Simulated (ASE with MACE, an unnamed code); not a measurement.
# Site preference of As in place of Si in Σ13 (320)[001] symmetric tilt boundary in Si with 25 % Ge, 7 of 14 solute atoms at the boundaries (56 atoms), part 3 of 3

Aim: make As in place of Si at several sites of Σ13 (320)[001] symmetric tilt boundary in Si with 25 % Ge, 7 of 14 solute atoms at the boundaries (56 atoms), relax each, and compare their energies.

unnamed code; Kohn-Sham DFT, PBE, PAW (set soft_2), plane waves.

The cell: 42 Si and 14 Ge. The cell is under 6 Å thick along one periodic direction.

So far. Step 8 (As on a site of Si, site Si28): The relaxation converged after 7 steps, 0.188 eV below its start, with a largest force component of 0.038 eV/Å.

## 9. As on a site of Si, site Si11

The site has 4 bonded neighbours (Si2Ge2) at 2.43 Å on average, in the lower grain. 

Input and log are left out; they have the form of those shown for this kind of step.

The job ended after 10 s (1 × NVIDIA H100 80GB HBM3 with 6 threads of AMD EPYC 7R13 (Zen 3), shared host; peak memory 1.4 GiB).

That memory is the host's; the program planned 12.6 GiB on the GPU.

The relaxation converged after 3 steps, 0.168 eV below its start, with a largest force component of 0.028 eV/Å.

The surroundings of the As atom, after relaxation, nearest first, numbered as they follow in the input and with coordinates relative to it.

| atom | x | y | z | distance (Å) | bonds |
| --- | --- | --- | --- | --- | --- |
| As11 | 0.00 | 0.00 | 0.00 | 0.00 | 4 |
| Si16 | -1.39 | 0.31 | 2.01 | 2.46 | 4 |
| Si10 | 1.49 | 1.99 | -0.40 | 2.52 | 4 |
| Ge12 | 1.37 | -2.04 | 0.59 | 2.52 | 4 |
| Ge6 | -1.56 | -0.45 | -1.98 | 2.57 | 4 |
| Si5 | -2.51 | 1.72 | -2.27 | 3.80 | 4 |
| Si15 | -2.76 | 2.23 | 1.58 | 3.88 | 4 |
| Si21 | 0.06 | 0.67 | 3.82 | 3.88 | 4 |
| Ge7 | 2.51 | -2.48 | -1.63 | 3.88 | 4 |
| Si15 | 2.79 | 2.23 | 1.58 | 3.90 | 4 |

The column of bonds counts only the pairs Si-Si within 2.88 Å, Si-Ge within 2.98 Å, Si-As within 2.93 Å, Ge-Ge within 2.93 Å, Ge-As within 2.98 Å; other neighbours, such as metal atoms beside each other in a compound, aren't counted, and periodic images can show an atom twice.

The largest move is 0.13 Å, by Ge6.

## 10. As on a site of Si, site Si56

The site has 4 bonded neighbours (Si3Ge) at 2.42 Å on average, in the upper grain. 

File input.yaml:

```yaml
crystal:
  lattice:
    - [5.54146, 0.0, 0.0]
    - [2.77073, 9.99002, 0.0]
    - [0.0, 0.0, 21.87224]
  atoms:
    [... atom lines 1 to 52 left out ...]
    - { symbol: Si, position: [0.64473, 0.09999, 0.55231] }
    - { symbol: Ge, position: [0.06605, 0.94569, 0.5366] }
    - { symbol: Si, position: [0.96227, 0.74983, 0.50533], spin: 0.6 }
    - { symbol: As, position: [0.31087, 0.56623, 0.48315], spin: 0.6 }
magnetization:
  spin_polarized: true
kpoints:
  mp_grid: { grid: [2, 1, 1] }
hamiltonian:
  xc: pbe
scf:
  occupations: { method: fermi_dirac, width: 0.025 }
  lower_state_search: "off"
output:
  forces: true
  eigenvalues: true
relax:
  f_tol: 0.05
  max_steps: 90
```

Started as:

```
dft run input.yaml --threads 6 --pin off --max-ram 102400MiB --backend cuda --events-out ev --progress --plain --runs-dir out
```

Numbers of over 12 decimals in the logs are rounded to 6 here.

The log of the run:

```text
[...]
GPU FFT provider: cuFFT
GPU libraries: cuBLAS 13.8.2, cuFFT 12.4.0, cuSOLVER 12.3.4
Crystal: 56 atoms, lattice volume = 1210.832 Å³
Basis set: ecut = 420 eV, 23705 PW (Γ), exchange–correlation on 80×144×300 points (8 copies of the dense FFT grid, shifted against one another)
Bands: 245, of which v1, the nominal top of the filled ones, is band 188 counted from 1 (187 counted from 0)
Symmetry: 1 space group operations
[...]
k-points: 2
[...]
Starting moments: Σ|m| = 3 μB on 5 of 56 sites
[...]
GPU buffer pool allocated for 432000 grid points (all kernels)
[...]
SCF iter   1: F=—  HF=-91051.557144 eV  |F-HF|=—  |Δ(HF+E_count)|=         —  Δρ=2.29e-2 (↑2.26e-2 ↓2.29e-2)  dr2=2.06e1  dr2_m=1.24e0  M=0.294 μB ∫|m|=0.605 μB  β_m=0.30  ethr=3.10e-3  ⟨swp⟩=6.0  Hψ=4016  notcnv=0  defer=54
[...]
spin=Collinear: Kerker preconditioning applied to the charge; magnetization (m = ρ↑ − ρ↓) channel mixes plain (no charge-response kernel on spin).
SCF iter   2: F=—  HF=-91050.217892 eV  |F-HF|=—  |Δ(HF+E_count)|=    1.34e0  Δρ=1.75e-2 (↑1.73e-2 ↓1.75e-2)  dr2=1.31e1  dr2_m=6.19e-1  M=0.248 μB ∫|m|=0.507 μB  β_m=0.30  ethr=3.10e-3  ⟨swp⟩=1.2  Hψ=1129  notcnv=0  defer=66
SCF iter   3: F=—  HF=-91047.630278 eV  |F-HF|=—  |Δ(HF+E_count)|=    2.59e0  Δρ=6.11e-3 (↑5.87e-3 ↓6.11e-3)  dr2=5.94e-1  dr2_m=3.06e-1  M=0.227 μB ∫|m|=0.421 μB  β_m=0.30  ethr=3.10e-3  ⟨swp⟩=2.5  Hψ=1118  notcnv=0  defer=66
[...]
SCF iter   7: F=—  HF=-91047.786927 eV  |F-HF|=—  |Δ(HF+E_count)|=   1.03e-2  Δρ=1.39e-3 (↑1.32e-3 ↓1.39e-3)  dr2=5.86e-3  dr2_m=1.96e-2  M=0.084 μB ∫|m|=0.193 μB  β_m=0.30  ethr=5.73e-6  ⟨swp⟩=2.0  Hψ=1751  notcnv=0  defer=182
[...]
SCF iter  13: F=-91047.796356 eV  HF=-91047.796368 eV  |F-HF|=1.18e-5  |Δ(HF+E_count)|=   1.81e-5  Δρ=6.38e-6 (↑5.36e-6 ↓6.38e-6)  dr2=1.46e-5  dr2_m=2.18e-7  M=0.002 μB ∫|m|=0.006 μB  ethr=7.35e-9  ⟨swp⟩=4.0  Hψ=3230  notcnv=0
[...]
SCF 1 converged in 13 iterations: F = -91047.796356 eV  dr2 = 1.46e-5
[...]
relax step   1: F+E_penalty+E_count = -91047.79635638 eV  Δ(F+E_penalty+E_count) = +0.000e0 eV  max|allowed force component| = 8.496e-1 eV/Å  Δτ_max = 0.0000 Å  (13 SCF iters, dr2 threshold 6.25e-5 eV, accepted)
[...]
relax step   2: F+E_penalty+E_count = -91048.00003286 eV  Δ(F+E_penalty+E_count) = -2.037e-1 eV  max|allowed force component| = 2.981e-1 eV/Å  Δτ_max = 0.1313 Å  (7 SCF iters, dr2 threshold 4.51e-5 eV, accepted)
[...]
relax step   3: F+E_penalty+E_count = -91048.03162271 eV  Δ(F+E_penalty+E_count) = -3.159e-2 eV  max|allowed force component| = 9.117e-2 eV/Å  Δτ_max = 0.0832 Å  (7 SCF iters, dr2 threshold 5.55e-6 eV, accepted)
[...]
relax step   4: F+E_penalty+E_count = -91048.03614015 eV  Δ(F+E_penalty+E_count) = -4.517e-3 eV  max|allowed force component| = 3.530e-2 eV/Å  Δτ_max = 0.0239 Å  (7 SCF iters, accepted)
SCF converged after 7 iterations
Magnetization: -0.0000 μB (187.5000 up, 187.5000 down)
Absolute magnetization: 0.0001 μB (∫|ρ↑−ρ↓|, with the PAW one-centre terms)
[...]
Per-site moments (μB) at R_I (Å): [(-7.245237759587195e-8, 0.974307), (4.599400410727262e-8, 0.946842), (2.303333397559757e-8, 0.946842), (-2.518469458913647e-8, 0.957849), (-2.4831981349409756e-9, 0.975834), [...]
Free energy (F): -91048.036140 eV
[...]
Internal energy: -91048.035520 eV  (E = F + TS)
E sigma→0 (E₀):  -91048.035830 eV
Entropy (-TS):   -0.000620 eV (-0.011 meV/atom)
Fermi energy:    6.863656 eV
[...]
Σ components = -91048.036140   (vs F -91048.036140, Δ=0.00e0)
--- Forces (eV/Å), atoms counted from 1 ---
  atom   1  Si     0.00287318    -0.00170956     0.00273557
  atom   2  Si    -0.00309345     0.00036273     0.00181354
  atom   3  Si    -0.00298802     0.00211185     0.00216760
  atom   4  Si    -0.00452258     0.00166147     0.00491856
[...]
atom  56  As    -0.02970560     0.00022725     0.00867359
  max |Σ_I F_I| component: 1.09e-5 eV/Å
--- Band table (eV) ---
[...]
--- Relaxed structure (4 steps of the walk, 4 accepted, 0 SCFs on fresh bases) ---
  F+E_penalty+E_count = -91048.03614015 eV   max|allowed force component| = 3.530e-2 eV/Å
  atoms:
    - { symbol: Si, position: [0.300598, 0.197821, 0.981654] }
    - { symbol: Si, position: [0.646787, 0.014258, 0.00350986] }
    - { symbol: Si, position: [0.561142, 0.824063, 0.040523] }
    - { symbol: Si, position: [0.969663, 0.673653, 0.056740] }
[...]
- { symbol: As, position: [0.302593, 0.574144, 0.482221] }
```

Wall time 10 s (1 × NVIDIA H100 80GB HBM3 with 6 threads of AMD EPYC 7R13 (Zen 3), shared host); peak memory 1.4 GiB; 16 s of CPU time.

That memory is the host's; the program planned 12.6 GiB on the GPU.

The relaxation converged after 4 steps, 0.240 eV below its start, with a largest force component of 0.035 eV/Å.

The surroundings of the As atom, after relaxation, nearest first, numbered as they follow in the input and with coordinates relative to it.

| atom | x | y | z | distance (Å) | bonds |
| --- | --- | --- | --- | --- | --- |
| As56 | 0.00 | 0.00 | 0.00 | 0.00 | 3 |
| Si51 | 0.97 | -0.68 | 2.08 | 2.40 | 4 |
| Si26 | -1.56 | -1.34 | -1.31 | 2.44 | 4 |
| Si55 | -1.58 | 1.77 | 0.56 | 2.44 | 4 |
| Ge25 | 2.15 | 0.18 | -1.69 | 2.74 | 3 |
| Si24 | -2.10 | 2.22 | -1.70 | 3.50 | 4 |
| Si50 | 2.36 | 1.28 | 2.44 | 3.62 | 4 |
| Si20 | 0.81 | -0.07 | -3.63 | 3.72 | 4 |
| Si21 | -0.34 | -2.02 | -3.16 | 3.76 | 4 |
| Ge25 | -3.39 | 0.18 | -1.69 | 3.80 | 3 |
| Si52 | 1.94 | -2.80 | 1.69 | 3.80 | 4 |
| Ge54 | -0.33 | 3.68 | 1.20 | 3.89 | 4 |

The column of bonds counts only the pairs Si-Si within 2.88 Å, Si-Ge within 2.98 Å, Si-As within 2.83 Å, Ge-Ge within 2.93 Å; other neighbours, such as metal atoms beside each other in a compound, aren't counted, and periodic images can show an atom twice.

The largest move is 0.22 Å, by Ge25.

## 11. As on a site of Si, site Si44

The site has 4 bonded neighbours (Si4) at 2.38 Å on average, in the upper grain. 

Input and log are left out; they have the form of those shown for this kind of step.

The job ended after 7.2 s (1 × NVIDIA H100 80GB HBM3 with 6 threads of AMD EPYC 7R13 (Zen 3), shared host; peak memory 1.4 GiB).

That memory is the host's; the program planned 12.6 GiB on the GPU.

The relaxation converged after 3 steps, 0.162 eV below its start, with a largest force component of 0.027 eV/Å.

The surroundings of the As atom, after relaxation, nearest first, numbered as they follow in the input and with coordinates relative to it.

| atom | x | y | z | distance (Å) | bonds |
| --- | --- | --- | --- | --- | --- |
| As44 | 0.00 | 0.00 | 0.00 | 0.00 | 4 |
| Si49 | 1.48 | 0.37 | -1.89 | 2.43 | 4 |
| Si45 | -1.43 | -1.90 | -0.53 | 2.44 | 4 |
| Si39 | 1.39 | -0.40 | 2.00 | 2.47 | 4 |
| Si43 | -1.46 | 1.98 | 0.38 | 2.49 | 4 |
| Si48 | 2.64 | 2.31 | -1.41 | 3.78 | 4 |
| Si40 | 2.71 | -2.27 | 1.41 | 3.80 | 4 |
| Si40 | -2.84 | -2.27 | 1.41 | 3.90 | 4 |
| Ge54 | 0.15 | 1.05 | -3.75 | 3.90 | 4 |
| Si46 | -0.04 | -3.76 | -1.08 | 3.91 | 4 |

The column of bonds counts only the pairs Si-Si within 2.88 Å, Si-Ge within 2.98 Å, Si-As within 2.88 Å, Ge-Ge within 2.93 Å; other neighbours, such as metal atoms beside each other in a compound, aren't counted, and periodic images can show an atom twice.

The largest move is 0.12 Å, by Si43.

## 12. As on a site of Si, site Si8

The site has 4 bonded neighbours (Si3Ge) at 2.37 Å on average, in the lower grain. 

Input and log are left out; they have the form of those shown for this kind of step.

It took 8.3 s on 1 × NVIDIA H100 80GB HBM3 with 6 threads of AMD EPYC 7R13 (Zen 3), shared host; peak memory 1.4 GiB; 14 s of CPU time.

That memory is the host's; the program planned 12.6 GiB on the GPU.

The relaxation converged after 3 steps, 0.158 eV below its start, with a largest force component of 0.029 eV/Å.

A closer look about the As atom, after relaxation: 15 atoms, nearest first, numbered in the order of the input, with positions taken from that point.

| atom | x | y | z | distance (Å) | bonds |
| --- | --- | --- | --- | --- | --- |
| As8 | 0.00 | 0.00 | 0.00 | 0.00 | 4 |
| Si9 | -1.28 | -1.96 | 0.43 | 2.38 | 4 |
| Si3 | 1.24 | -0.71 | -1.92 | 2.39 | 4 |
| Si13 | 1.35 | 0.34 | 1.98 | 2.42 | 4 |
| Ge7 | -1.68 | 1.84 | -0.77 | 2.61 | 4 |
| Si4 | -2.46 | -2.19 | -1.55 | 3.64 | 4 |
| Ge29 | -0.55 | -1.87 | -3.14 | 3.69 | 4 |
| Si2 | 2.24 | 1.21 | -2.71 | 3.72 | 4 |
| Ge12 | 2.73 | 2.24 | 1.45 | 3.82 | 4 |
| Ge12 | -2.81 | 2.24 | 1.45 | 3.88 | 4 |
| Ge6 | -0.02 | 3.76 | -1.07 | 3.91 | 4 |
| Si10 | 0.12 | -3.90 | 0.42 | 3.92 | 4 |
| Ge14 | 2.77 | -1.60 | 2.29 | 3.93 | 4 |
| Ge14 | -2.77 | -1.60 | 2.29 | 3.94 | 4 |
| Si18 | -0.02 | 0.69 | 3.90 | 3.96 | 4 |

The column of bonds counts only the pairs Si-Si within 2.88 Å, Si-Ge within 2.98 Å, Si-As within 2.83 Å, Ge-Ge within 2.98 Å, Ge-As within 3.02 Å; other neighbours, such as metal atoms beside each other in a compound, aren't counted, and periodic images can show an atom twice.

The largest move is 0.14 Å, by Ge7.

## 13. As on a site of Si, site Si50

The site has 4 bonded neighbours (Si4) at 2.47 Å on average, in the upper grain. 

Input and log are left out; they have the form of those shown for this kind of step.

Run time: 13 s. Hardware: 1 × NVIDIA H100 80GB HBM3 with 6 threads of AMD EPYC 7R13 (Zen 3), shared host; peak memory 1.4 GiB; 24 s of CPU time.

That memory is the host's; the program planned 12.6 GiB on the GPU.

The relaxation converged after 6 steps, 0.261 eV below its start, with a largest force component of 0.030 eV/Å.

The surroundings of the As atom, after relaxation, nearest first, numbered as they follow in the input and with coordinates relative to it.

| atom | x | y | z | distance (Å) | bonds |
| --- | --- | --- | --- | --- | --- |
| As50 | 0.00 | 0.00 | 0.00 | 0.00 | 3 |
| Si45 | 1.22 | -0.47 | 2.09 | 2.46 | 4 |
| Si49 | -1.54 | 1.81 | 0.71 | 2.48 | 4 |
| Si51 | -1.49 | -1.96 | -0.35 | 2.48 | 4 |
| Si55 | 1.97 | 0.58 | -2.19 | 3.00 | 3 |
| Si56 | -2.23 | -1.28 | -2.50 | 3.59 | 4 |
| Si46 | 2.54 | -2.35 | 1.46 | 3.76 | 4 |
| Si48 | -0.21 | 3.68 | 1.08 | 3.84 | 4 |
| Ge54 | -2.65 | 2.53 | -1.28 | 3.88 | 4 |
| Si44 | 2.61 | 1.41 | 2.55 | 3.91 | 4 |

The column of bonds counts only the pairs Si-Si within 2.83 Å, Si-Ge within 3.02 Å, Si-As within 2.73 Å, Ge-Ge within 2.93 Å; other neighbours, such as metal atoms beside each other in a compound, aren't counted, and periodic images can show an atom twice.

The largest move is 0.32 Å, by Si55.

## 14. The sites compared

All these cells hold the same atoms, so their energies can be compared with no chemical potential.

| site | neighbours | mean distance (Å) | atoms within 6 Å | region | distance to the other part (Å; 6 means 6 or more) | energy over the best site (eV) | before relaxation (eV) | gain on relaxing (eV) |
| --- | --- | --- | --- | --- | --- | --- | --- | --- |
| Si56 | Si3Ge | 2.42 | 40 | upper grain | 2.4 | 0.00 | 0.00 | 0.24 |
| Si50 | Si4 | 2.47 | 35 | upper grain | 4.1 | 0.04 | 0.06 | 0.26 |
| Si20 | Si3Ge | 2.35 | 40 | lower grain | 3.7 | 0.08 | 0.03 | 0.20 |
| Si28 | Si2Ge2 | 2.43 | 40 | lower grain | 2.5 | 0.08 | 0.03 | 0.19 |
| Si24 | Si3Ge | 2.40 | 41 | lower grain | 2.4 | 0.10 | 0.07 | 0.21 |
| Si8 | Si3Ge | 2.37 | 38 | lower grain | 3.6 | 0.12 | 0.04 | 0.16 |
| Si45 | Si4 | 2.40 | 39 | upper grain | 6.0 | 0.18 | 0.12 | 0.18 |
| Si11 | Si2Ge2 | 2.43 | 38 | lower grain | 5.4 | 0.26 | 0.19 | 0.17 |
| Si44 | Si4 | 2.38 | 39 | upper grain | 5.8 | 0.26 | 0.18 | 0.16 |

Neighbours are those of the relaxed host within 2.88 Å (Si-Si), 2.98 Å (Si-Ge); other pairs aren't counted.

## 15. What came out

The cheapest site is Si56 (4 neighbours, Si3Ge, in the upper grain); the dearest, Si44 (4 neighbours, Si4, in the upper grain), costs 0.26 eV more. Over 9 sites the energy rises with the distance to the other part (correlation +0.80). Sites with the same first shell differ by up to 0.22 eV, from their geometry, farther neighbours or both. Relaxation gains 0.16 to 0.26 eV and leaves the best site the same.

**Limits.** Defects are neutral and interact with their images. The reference ran with fermi-dirac smearing of 0.025 eV, but 9 of the 9 defect cells with fermi-dirac smearing of 0.025 eV, spin polarised. In the spin-polarised runs the search for a state of lower energy was switched off. Only 9 of the 42 Si sites were tried; unless symmetry makes the others alike to these, a cheaper one may exist. The host structure and its lattice constant were typed by rule, without a check against the phase diagram.

The DFT runs together took 1.7 min of wall time.

[Logs are printed without paths, hosts, clocks, repeated set-up lines and the standing remarks that a program may print on its own settings, such as how far it seeks lower states.]

[Hosts, paths, dates, database ids (printed as entryN), source tags and the programs' standing remarks are cut or masked in the printed files.]
